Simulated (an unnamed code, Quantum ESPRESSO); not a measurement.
# 2H-WTe2, 1 layer against a metal electrode: the electrode's level over the Fermi level at a withheld member of a series

**Set-up.** Quantum ESPRESSO 7.5, PBE, GBRV ultrasoft. The slab is relaxed neutral under PBE-D3(BJ), then held. ESM with bc3: vacuum below and a metal electrode about 6 Å above the top atoms. Fermi-Dirac smearing of 0.004 Ry and a dense mesh. Charges are set per cell from the starting area. The series steps the charge of the slab (positive: electrons removed).

| charge of the slab | electrode's level over the Fermi level (eV) |
| --- | --- |
| 1 ×10¹³ e/cm² | 5.455 |
| 2 ×10¹³ e/cm² | 6.397 |
| 3 ×10¹³ e/cm² | 7.327 |
| 4.5 ×10¹³ e/cm² | 8.719 |
| 6 ×10¹³ e/cm² | 10.111 |
| 7 ×10¹³ e/cm² | 11.044 |

One more run was made and is withheld. What is the electrode's level over the Fermi level at 8 ×10¹³ e/cm²?

**Fit.** The rows at 6 ×10¹³ e/cm² and 7 ×10¹³ e/cm² give a slope of (11.044 − (10.111))/(7 − (6)) = 0.933, so a straight line gives 11.977 eV. A parabola through these and the row at 4.5 ×10¹³ e/cm² gives 11.981 eV.

**Check.** 11.975 eV. The line misses by +0.002 and the parabola by +0.006 eV. Both misses are under 5 % of the step from the nearer row.

**Limits.** Vacuum fills the gap; ions don't answer the charge; added electrons can spill towards the electrode at the most negative charges. Charges count on the starting cell, which the relaxation changed by some per cent. Members without a usable value, or on the other side of zero field or charge, are not listed.

Measured cost of this study's runs, whether or not they are used above (Quantum ESPRESSO's pw.x, SCF, PBE, Te2W, 3 atoms, k-mesh 24×24×1, cutoff 40 Ry): 10 runs, 1.8 to 2.2 min each, on 4 MPI ranks of Arm Neoverse V1, shared host.
